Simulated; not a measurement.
# λ, α²F and ρ(T) of LaCuPt in the AlB2 type, part 2 of 3

Wanted: the electron–phonon coupling λ, α²F(ω) and the phonon-limited resistivity of LaCuPt in the AlB2 type, on meshes from cheap to dear.

DFT PBEsol, scalar-relativistic, plane waves, PAW; PAW set soft_1.

So far. Step 2 (Relaxing cell and atoms): The largest force is now zero by symmetry and the largest stress component 0.0097 GPa. Step 3 (Relaxing tightly for phonons): The largest force is now zero by symmetry and the largest stress component 0.0090 GPa, small enough for phonons. The relaxed cell has a = 4.342, c = 3.825 Å (conventional setting).

The structure was built from a prototype and need not be the compound's stable phase.

### 4. Phonons: q 2×2×2, k 4×4×4

Couplings are defined for a stable lattice alone, so phonons come first.

input.yaml reads:

```yaml
crystal:
  lattice:
    - [4.3415767533, 0.0, 0.0]
    - [-2.1707883767, 3.7599157609, 0.0]
    - [0.0, 0.0, 3.8252955347]
  atoms:
    - { symbol: La, position: [0.0, 0.0, 0.0] }
    - { symbol: Cu, position: [0.3333333333, 0.6666666667, 0.5] }
    - { symbol: Pt, position: [0.6666666667, 0.3333333333, 0.5] }
kpoints:
  mp_grid: { grid: [4, 4, 4] }
hamiltonian:
  xc: pbesol
  pseudopotentials: { kind: paw, paw: { folder: soft_1 }, xc_functional: pbe }
scf:
  occupations: { method: methfessel_paxton, width: 0.2 }
output:
  eigenvalues: true
phonons:
  method: dfpt
  qmesh: [2, 2, 2]
  temperatures: { t_max: 1000, t_step: 50 }
  qpath:
    path:
      - [[0.0, 0.0, 0.0], [0.5, 0.0, 0.0], [0.33333333, 0.33333333, 0.0], [0.0, 0.0, 0.0], [0.0, 0.0, 0.5], [0.5, 0.0, 0.5], [0.33333333, 0.33333333, 0.5], [0.0, 0.0, 0.5]]
      - [[0.5, 0.0, 0.5], [0.5, 0.0, 0.0]]
      - [[0.33333333, 0.33333333, 0.5], [0.33333333, 0.33333333, 0.0]]
    npoints: 10
```

The run is started by

```console
> dft run input.yaml --threads 4 --pin off --max-ram 12288MiB --backend cpu --events-out ev --progress --plain --runs-dir out
```

Numbers of over 12 decimals in the logs are rounded to 6 here.

The program printed:

```text
Warning: phonons: the dynamical matrix that this run interpolates holds no multipole term above the dipole-dipole one, and a site of this crystal is no centre of inversion, so its interpolated transverse optical and acoustic branches and sound speeds can stay off near Gamma, and the density of states and the thermodynamics with them. What a run solves at a wave vector of phonons.qpoints, Gamma apart, where the deck admits one, is free of this, and under fd what a larger phonons.supercell samples
[...]
Crystal: 3 atoms, lattice volume = 62.444 Å³
Basis set: ecut = 420 eV, 1207 PW (Γ), exchange–correlation on 60×60×54 points (8 copies of the dense FFT grid, shifted against one another)
Bands: 29, of which v1, the nominal top of the filled ones, is band 24 counted from 1 (23 counted from 0)
Symmetry: 12 space group operations
k-points: 12 of 64 (time reversal used)
[...]
SCF iter   1: F=—  HF=-25148.199778 eV  |F-HF|=—  |Δ(HF+E_count)|=         —  Δρ=5.92e-1  dr2=2.86e2  ethr=3.10e-3  ⟨swp⟩=4.8  Hψ=2330  notcnv=0
[...]
SCF iter  18: F=-25137.658172 eV  HF=-25137.658172 eV  |F-HF|=3.64e-12  |Δ(HF+E_count)|=  1.09e-11  S|Δr|=    0.00e0  Δρ=5.51e-8  dr2=2.94e-12  ethr=1.00e-12  ⟨swp⟩=8.8  Hψ=1848  notcnv=0
SCF 1 converged in 18 iterations: F = -25137.658172 eV  dr2 = 2.94e-12
[...]
SCF iter   1: F=—  HF=-25137.658163 eV  |F-HF|=—  |Δ(HF+E_count)|=         —  Δρ=5.20e-7  dr2=8.35e-11  ethr=9.53e-8  ⟨swp⟩=3.1  Hψ=2226  notcnv=0
eigensolver tolerance schedule: the retry pair's looser diagonalisation over-reported the residual by 547853.56 of it (diagonalisation noise at an unbounded share of the residual, at the tolerance the schedule requests for it); recorded, not acted on — ethr = c·dr2/N_el stays at c = 1.0e-1
[...]
SCF iter   2: F=—  HF=-25137.658172 eV  |F-HF|=—  |Δ(HF+E_count)|=   8.04e-6  S|Δr|=    0.00e0  Δρ=3.53e-7  dr2=4.03e-11  ethr=1.00e-12  ⟨swp⟩=3.2  Hψ=938  notcnv=0
SCF iter   3: F=-25137.658172 eV  HF=-25137.658172 eV  |F-HF|=0.00e0  |Δ(HF+E_count)|=    0.00e0  S|Δr|=    0.00e0  Δρ=1.05e-7  dr2=5.27e-12  ethr=1.00e-12  ⟨swp⟩=2.0  Hψ=967  notcnv=0
SCF 2 converged in 3 iterations: F = -25137.658172 eV  dr2 = 5.27e-12
phonons: the bands overlap, so this run is a metal and interpolates without the dipole-dipole term. If the crystal is really an insulator or semiconductor, its LO-TO splitting is missing
NSCF: frozen V_eff on 12 k-points
[...]
DFPT response loops at q = (0, 0, 0) (fractional): preconditioner auto → Kerker (q_TF=auto, 2.611 Å⁻¹) (partly filled bands, converged f_vac=0.000); β = 1.00, the filter's whole step (`scf.mixing.beta` (0.50) is not read by the response loops under this deck's `scf.mixing.preconditioner`; to damp them name `kerker` or `kerker_dos`, under which they read `scf.mixing.beta`, and type it under 1.00, their step now; both keys bind the ground state too); Broyden in place of MSR1
[...]
SCF converged after 18 iterations
Stability not checked: this state was not tested for a lower state beside it, because cold or Methfessel-Paxton smearing, or corrected tetrahedra, fill the levels in a way that the test cannot read (fill_not_monotonic; see scf.lower_state_search)
Free energy (F): -25137.658172 eV
[...]
Internal energy: -25137.663126 eV  (E = F + TS)
E sigma→0 (E₀):  -25137.659410 eV
Entropy (-TS):   0.004954 eV (1.651 meV/atom)
Fermi energy:    15.030771 eV
[...]
--- Band table (eV; the first three rows and the last of 12) ---
  k-point 0: bands = [... 20 lower, 12.4196, 12.7051, 12.7051, 15.6459, 15.6459, 16.0649, 17.0352, 17.2906, ... 6 higher]
  k-point 1: bands = [... 20 lower, 12.7222, 12.8979, 12.8979, 15.5459, 16.3109, 16.3109, 16.8275, 17.2070, ... 6 higher]
  k-point 2: bands = [... 20 lower, 12.6167, 12.9745, 12.9745, 13.4077, 16.8477, 16.8569, 16.8569, 17.2548, ... 6 higher]
  k-point 11: bands = [... 20 lower, 13.0584, 13.0650, 13.1933, 14.1944, 15.4171, 15.5424, 16.4499, 17.1686, ... 6 higher]
--- Phonons (Γ-DFPT): 6 representative perturbations + reference (Σ response iterations 22) ---
  ASR residual: 9.801e-5 → 0.000e0 eV/Å²; symmetrization residual: 3.603e-5 eV/Å²
  ASR residual per site (eV/Å²): 9.80e-5 6.41e-5 8.57e-5
  Γ frequencies (cm⁻¹): 0.00 0.00 0.00 83.12 103.95 103.95 121.94 197.78 197.78
--- Phonons (arbitrary-q DFPT): 4 irreducible q on the 2×2×2 mesh ---
  q = [0.0000, 0.0000, 0.0000] (star 1, of the zone-centre solve; hermiticity 9.57e-6, symmetrization 3.92e-10): -0.00 -0.00 0.00 83.12 103.95 103.95 121.94 197.78 197.78
  q = [0.0000, 0.0000, -0.5000] (star 1, 6 solved perturbations in 99 linear systems a pass and spin channel, the states on 21 of 64 k-point pairs; hermiticity 4.78e-6, symmetrization 2.09e-9): 57.16 57.16 67.30 75.53 75.53 87.59 136.88 196.20 196.20
  q = [0.0000, -0.5000, 0.0000] (star 3, 9 solved perturbations on 21 of 64 k-point pairs; hermiticity 6.06e-6, symmetrization 5.14e-10): 51.16 54.60 81.22 81.45 93.23 110.98 122.35 182.77 201.52
[...]
sum rule: each row above includes the acoustic sum rule's correction from the zone centre's row sums; it moved no ω² by more than (0.52 cm⁻¹)²
  mesh force constants: q→R imaginary residual 1.62e-17; ASR residual 9.801e-5 → 0.000e0 eV/Å²; symmetrization residual 5.329e-15 eV/Å²
  interpolated dispersion: 93 rows × 9 modes
  density of states and harmonic sums: on the 16×16×16 q-mesh, interpolated from the force constants of a 2×2×2 supercell (no non-analytic term)
  largest difference from the sums on the solved wave vectors: F 8.52e-2 eV, S 1.17e-4 and C_V 3.23e-5 eV/K
  zero-point energy: 0.059412 eV/cell   skipped modes (ω ≤ 0): 3   left out of the sums: 8.14e-5 of the cell's modes: C_V's classical limit lies that fraction below 3 k_B per atom; for a crystal, a wire or a layer, F and S can be off by more, and a phonons.interpolated_qmesh denser along its periods is the remedy for the sampling
```

Run time: 36 s. Hardware: 4 threads of AMD EPYC 7B13 (Zen 3), shared host; peak memory 0.65 GiB.

The column dr2 measures how far the density is from self-consistency, as an energy; F and HF (Harris–Foulkes) agree once it is small.

Numbers from this step:

| Item | Value |
| --- | --- |
| zero point energy | 0.05941 eV/cell |
| share of imaginary modes in the plain interpolation between solved wavevectors | 0 |
| highest frequency, solved or plainly interpolated | 208.1 cm⁻¹ |
| Debye temperature (second moment) | 221 K |

Solved on the 2×2×2 mesh alone; all other wavevectors are interpolated. The phonon branches at the labelled points (cm⁻¹):

| point | branch 1 | branch 2 | branch 3 | branch 4 | branch 5 | branch 6 | branch 7 | branch 8 | branch 9 |
| --- | --- | --- | --- | --- | --- | --- | --- | --- | --- |
| Γ | 0 | 0 | 0 | 83 | 104 | 104 | 122 | 198 | 198 |
| halfway | 35 | 38 | 76 | 82 | 92 | 104 | 118 | 192 | 200 |
| M | 51 | 55 | 81 | 81 | 93 | 111 | 122 | 183 | 202 |
| halfway | 50 | 56 | 86 | 87 | 96 | 107 | 119 | 182 | 201 |
| K | 49 | 57 | 95 | 97 | 97 | 98 | 116 | 182 | 201 |
| halfway | 40 | 43 | 82 | 84 | 90 | 105 | 116 | 190 | 200 |
| Γ | 0 | 0 | 0 | 83 | 104 | 104 | 122 | 198 | 198 |
| halfway | 32 | 32 | 58 | 82 | 94 | 94 | 128 | 197 | 197 |
| A | 57 | 57 | 67 | 76 | 76 | 88 | 137 | 196 | 196 |
| halfway | 50 | 54 | 68 | 75 | 84 | 104 | 130 | 193 | 199 |
| L | 23 | 50 | 68 | 91 | 97 | 113 | 116 | 190 | 203 |
| halfway | 30 | 45 | 58 | 97 | 102 | 113 | 117 | 184 | 206 |
| H | 41 | 41 | 45 | 102 | 106 | 112 | 117 | 180 | 208 |
| halfway | 48 | 51 | 63 | 81 | 88 | 106 | 128 | 190 | 202 |
| A | 57 | 57 | 67 | 76 | 76 | 88 | 137 | 196 | 196 |
| jump to L | 23 | 50 | 68 | 91 | 97 | 113 | 116 | 190 | 203 |
| halfway | 49 | 51 | 73 | 86 | 96 | 111 | 119 | 186 | 202 |
| M | 51 | 55 | 81 | 81 | 93 | 111 | 122 | 183 | 202 |
| jump to H | 41 | 41 | 45 | 102 | 106 | 112 | 117 | 180 | 208 |
| halfway | 45 | 50 | 70 | 100 | 103 | 108 | 115 | 181 | 204 |
| K | 49 | 57 | 95 | 97 | 97 | 98 | 116 | 182 | 201 |

The phonon branches as a text plot (rows in cm⁻¹):

```
    204 |   ************             ************   *************
    195 |****           ***************         ****
    186 |    *****   ***               ****  ***    *******
    178 |         ***                      **              ******
    169 |
    160 |
    152 |
    143 |
    134 |                      ******           ****
    126 |*     **         *****      **       **         **
    117 | *****  **** ****             *******      *****  ******
    108 |   ******   ***             **   ******      *********
    100 |***     *****  ******     **  ******** **  ****   ******
     91 |   ************      *  **   ****    **  ***** ***    **
     82 |*********   ************  ****         **     ****
     74 |   *                    ** *           * **  **     **
     65 |  *                   ***********      ******
     56 |      ******   *     *  *****    *  *******    *** *  **
     48 |    ***********     * **     **********    *************
     39 |   *          * *           **    *****           **
     30 | **            *   * *          **          *
     22 |               ***  *         **           *
     13 |**              ** *
      4 |*                **
         Γ     M   K       Γ     A      L   H     A|L    M|H    K
```

Lowest modes at the softest wavevector of the mesh. The modes at q = (0.500, 0.000, 0.500) (shares of kinetic energy by element, %):

| mode | frequency (cm⁻¹) | La % | Cu % | Pt % |
| --- | --- | --- | --- | --- |
| 1 | 23.4 | 28 | 29 | 43 |
| 2 | 50.2 | 0 | 22 | 78 |
| 3 | 67.9 | 5 | 44 | 52 |
| 4 | 91.0 | 100 | 0 | 0 |
| 5 | 97.2 | 0 | 9 | 91 |
| 6 | 113.3 | 67 | 28 | 6 |

Displacements in mode 1 (23.4 cm⁻¹), the largest set to 1, in the home cell:
```
La1 -0.58 -0.34  0.00
Cu2  0.00  0.00 -1.00
Pt3  0.00  0.00 -0.70
```

Displacements in mode 5 (97.2 cm⁻¹), the largest set to 1, in the home cell:
```
La1  0.00  0.00  0.04
Cu2  0.54  0.31  0.00
Pt3 -1.00 -0.58  0.00
```

Among the solved wavevectors the lowest mode, translations apart, is 23.4 cm⁻¹, so these are real on this k mesh.

### 5. Coupling and resistivity: q 2×2×2, k 4×4×4, scattering 8×8×8

A first run on coarse meshes.

Changes to input.yaml since step 4:

```diff
@@ -28 +28,6 @@
     npoints: 10
+  electrical_resistivity:
+    mesh: [8, 8, 8]
+    temperatures: [20.0, 50.0, 77.0, 100.0, 150.0, 200.0, 300.0, 400.0, 600.0, 800.0]
+  superconductivity: { mesh: [8, 8, 8], eliashberg_equations: false }
+  electron_occupations: "off"
```

The program printed:

```text
[...]
Crystal: 3 atoms, lattice volume = 62.444 Å³
Basis set: ecut = 420 eV, 1207 PW (Γ), exchange–correlation on 60×60×54 points (8 copies of the dense FFT grid, shifted against one another)
Bands: 29, of which v1, the nominal top of the filled ones, is band 24 counted from 1 (23 counted from 0)
Symmetry: 12 space group operations
k-points: 12 of 64 (time reversal used)
[...]
SCF iter   1: F=—  HF=-25148.199778 eV  |F-HF|=—  |Δ(HF+E_count)|=         —  Δρ=5.92e-1  dr2=2.86e2  ethr=3.10e-3  ⟨swp⟩=4.8  Hψ=2330  notcnv=0
[...]
SCF iter  18: F=-25137.658172 eV  HF=-25137.658172 eV  |F-HF|=3.64e-12  |Δ(HF+E_count)|=  1.09e-11  S|Δr|=    0.00e0  Δρ=5.51e-8  dr2=2.94e-12  ethr=1.00e-12  ⟨swp⟩=8.8  Hψ=1848  notcnv=0
SCF 1 converged in 18 iterations: F = -25137.658172 eV  dr2 = 2.94e-12
[...]
SCF iter   3: F=-25137.658172 eV  HF=-25137.658172 eV  |F-HF|=0.00e0  |Δ(HF+E_count)|=    0.00e0  S|Δr|=    0.00e0  Δρ=1.05e-7  dr2=5.27e-12  ethr=1.00e-12  ⟨swp⟩=2.0  Hψ=967  notcnv=0
SCF 2 converged in 3 iterations: F = -25137.658172 eV  dr2 = 5.27e-12
[...]
Bands: 34, of which v1, the nominal top of the filled ones, is band 24 counted from 1 (23 counted from 0)
SCF iter   1: F=—  HF=-25148.199778 eV  |F-HF|=—  |Δ(HF+E_count)|=         —  Δρ=5.92e-1  dr2=2.86e2  ethr=3.10e-3  ⟨swp⟩=4.8  Hψ=1277  notcnv=0
[...]
SCF iter  18: F=-25137.658172 eV  HF=-25137.658172 eV  |F-HF|=3.64e-12  |Δ(HF+E_count)|=  1.09e-11  S|Δr|=    0.00e0  Δρ=5.45e-8  dr2=2.91e-12  ethr=1.00e-12  ⟨swp⟩=2.0  Hψ=744  notcnv=0
SCF 3 converged in 18 iterations: F = -25137.658172 eV  dr2 = 2.91e-12
[...]
SCF converged after 18 iterations
[...]
Free energy (F): -25137.658172 eV
[...]
Internal energy: -25137.663126 eV  (E = F + TS)
E sigma→0 (E₀):  -25137.659410 eV
Entropy (-TS):   0.004954 eV (1.651 meV/atom)
Fermi energy:    15.030771 eV
[...]
--- Band table (eV; the first three rows and the last of 12) ---
  k-point 0: bands = [... 20 lower, 12.4196, 12.7051, 12.7051, 15.6459, 15.6459, 16.0649, 17.0352, 17.2906, ... 6 higher]
  k-point 1: bands = [... 20 lower, 12.7222, 12.8979, 12.8979, 15.5459, 16.3109, 16.3109, 16.8275, 17.2070, ... 6 higher]
  k-point 2: bands = [... 20 lower, 12.6167, 12.9745, 12.9745, 13.4077, 16.8477, 16.8569, 16.8569, 17.2548, ... 6 higher]
  k-point 11: bands = [... 20 lower, 13.0584, 13.0650, 13.1933, 14.1944, 15.4171, 15.5424, 16.4499, 17.1686, ... 6 higher]
[...]
ASR residual: 5.081e-5 → 0.000e0 eV/Å²; symmetrization residual: 6.692e-7 eV/Å²
  ASR residual per site (eV/Å²): 1.55e-5 5.08e-5 2.74e-5
  Γ frequencies (cm⁻¹): 0.00 0.00 0.00 83.12 103.95 103.95 121.94 197.78 197.78
--- Phonons (arbitrary-q DFPT): 4 irreducible q on the 2×2×2 mesh ---
[...]
interpolated dispersion: 93 rows × 9 modes
[...]
--- Electrical resistivity: potentials and phonons of a 2×2×2 supercell ---
  scattering by harmonic phonons alone, with no dipole-dipole term; scattering by other electrons, impurities, surfaces and spin disorder is left out, and so is spin–orbit coupling
  the resistivity is that of a variational response, whose dependence on the energy is improved iteratively
  at the Fermi level of each mesh (of a tensor a third of its trace):
           mesh   spin    states/(eV spin)  plasma energy (eV)         λ      λ_tr    ħω_log (meV)
          8×8×8                     0.8301              3.6971    0.3782    0.3903           8.703
          4×4×4                     0.5359              3.1153    0.2330    0.2369           9.382
  resistivity on the deck's mesh, µΩ·cm:
     T (K)       trace/3  mesh converged            xx            yy            zz    lowest order   relaxation time
     20.00     4.3505e-1              no     3.0745e-1     3.0745e-1     6.9026e-1       6.0290e-1         4.4752e-1
     50.00      4.0975e0              no      2.8306e0      2.8306e0      6.6313e0        4.4374e0          4.1326e0
     77.00      8.0907e0              no      5.5970e0      5.5970e0      1.3078e1        8.4004e0          8.1454e0
    100.00      1.1429e1              no      7.9145e0      7.9145e0      1.8457e1        1.1733e1          1.1496e1
    150.00      1.8414e1              no      1.2769e1      1.2769e1      2.9704e1        1.8777e1          1.8506e1
    200.00      2.5162e1              no      1.7485e1      1.7485e1      4.0516e1        2.5644e1          2.5280e1
    300.00      3.8281e1              no      2.6783e1      2.6783e1      6.1277e1        3.9147e1          3.8456e1
    400.00      5.1036e1              no      3.6008e1      3.6008e1      8.1093e1        5.2515e1          5.1278e1
    600.00      7.5329e1              no      5.4104e1      5.4104e1      1.1778e2        7.8728e1          7.5731e1
    800.00      9.8081e1              no      7.1598e1      7.1599e1      1.5105e2        1.0395e2          9.8666e1
  mean free path at 20 K (of a tensor a third of its trace): 606 nm by what each carries, 462 by the Fermi surface alone
  Hall coefficient in a weak field at 20 K (a third of the trace): -7.144e-10 m³/C (how far it moves between the two finest meshes is not known); by each state's relaxation time: -7.317e-10 m³/C; by a constant relaxation time: -7.369e-10 m³/C
[...]
the resistivity times a path that all electrons share, by the Fermi surface of the deck's mesh alone (a third of the trace): 2.022e-15 Ω·m²
  not converged in the mesh (λ; λ_tr; the resistivity at 20 K by 58.90 %; the resistivity at 50 K by 46.50 %; the resistivity at 77 K by 43.77 %; the resistivity at 100 K by 42.84 %; the resistivity at 150 K by 41.63 %; the resistivity at 200 K by 40.38 %; the resistivity at 300 K by 37.09 %; the resistivity at 400 K by 33.58 %; the resistivity at 600 K by 27.31 %; the resistivity at 800 K by 21.02 %): between neighb [...]
  vibrations of 8 cells: unjudged by the run; compare a larger repeat
  the changes of the potential over all sites missed a rigid shift's by 0.00 % (the site terms' by 0.01 %)
  between the force constants' wavevectors the phonons are obtained by Fourier interpolation alone: phonons.electron_occupations is off
--- Superconductivity: potentials and phonons of a 2×2×2 supercell ---
  pairing by harmonic phonons, in the closed forms alone; spin fluctuations are left out, and so is spin–orbit coupling
           mesh         λ    ħω_log (meV)  μ* declared at (meV)
          8×8×8    0.3782           8.703               10.984
          4×4×4    0.2330           9.382               12.027
  λ by the species' shares of the modes' patterns: La 0.1283, Cu 0.0949, Pt 0.1550
  transition temperature on the deck's mesh (K), isotropic and anisotropic, restricted to the Fermi surface (FSR) and over the full bandwidth (FBW), and the last with the density of states resolved in a narrower window:
        μ*   McMillan   Allen–Dynes      iso. FSR      iso. FBW    aniso. FSR    aniso. FBW  narrow window
      0.08      0.498         0.506             -             -             -             -              -
      0.10      0.303         0.308             -             -             -             -              -
      0.12      0.166         0.168             -             -             -             -              -
      0.13      0.116         0.118             -             -             -             -              -
      0.14      0.078         0.079             -             -             -             -              -
      0.16      0.030         0.031             -             -             -             -              -
      0.20      0.002         0.002             -             -             -             -              -
  not judged without the Eliashberg equations: between neighbouring meshes, the two finest first, λ moves by 38.40 %
  vibrations of 8 cells: unjudged by the run; compare a larger repeat
[...]
```

Run time: 73 s. Hardware: 4 threads; peak memory 0.96 GiB.

Numbers from this step:

```yaml
resistivity_at_300_k: 38.28 μΩ cm, mean of the axes
coupling_constant_lambda: 0.3782
density_of_states_at_the_fermi_level: 0.8301 states/eV a spin and cell
log_mean_phonon_energy_omega_log: 8.703 meV
transport_coupling_constant_lambda_tr: 0.3893, 0.3893, 0.3924 (xx, yy, zz)
drude_plasma_energy: 4.093, 4.093, 2.738 eV (xx, yy, zz)
resistivity_times_mean_free_path: 14.04, 14.04, 32.56 × 10⁻¹⁶ Ω m² (xx, yy, zz)
second_moment_phonon_energy_omega: 10.98 meV
```

Phonon-limited, linearised Boltzmann equation on a 8x8x8 mesh. Table of resistivity by temperature; values in μΩ cm:

| temperature (K) | along x | along z |
| --- | --- | --- |
| 20 | 0.307 | 0.690 |
| 50 | 2.83 | 6.63 |
| 77 | 5.60 | 13.1 |
| 100 | 7.91 | 18.5 |
| 150 | 12.8 | 29.7 |
| 200 | 17.5 | 40.5 |
| 300 | 26.8 | 61.3 |
| 400 | 36.0 | 81.1 |
| 600 | 54.1 | 118 |
| 800 | 71.6 | 151 |

By its own test the run is not converged in the mesh. λ = 0.378 and 38.3 μΩ cm at 300 K. The run's own test puts 37 % between its two finest meshes on the component of the resistivity at 300 K that moves most, so it is not converged. By the run's own test λ moves by 38 % between its two finest scattering meshes.

(Continued in part 3 of 3.)

[Logs are printed without paths, hosts, clocks, repeated set-up lines and the standing remarks that a program may print on its own settings, such as how far it seeks lower states.]

[Hosts, paths, dates, database ids (printed as entryN), source tags and the programs' standing remarks are cut or masked in the printed files.]
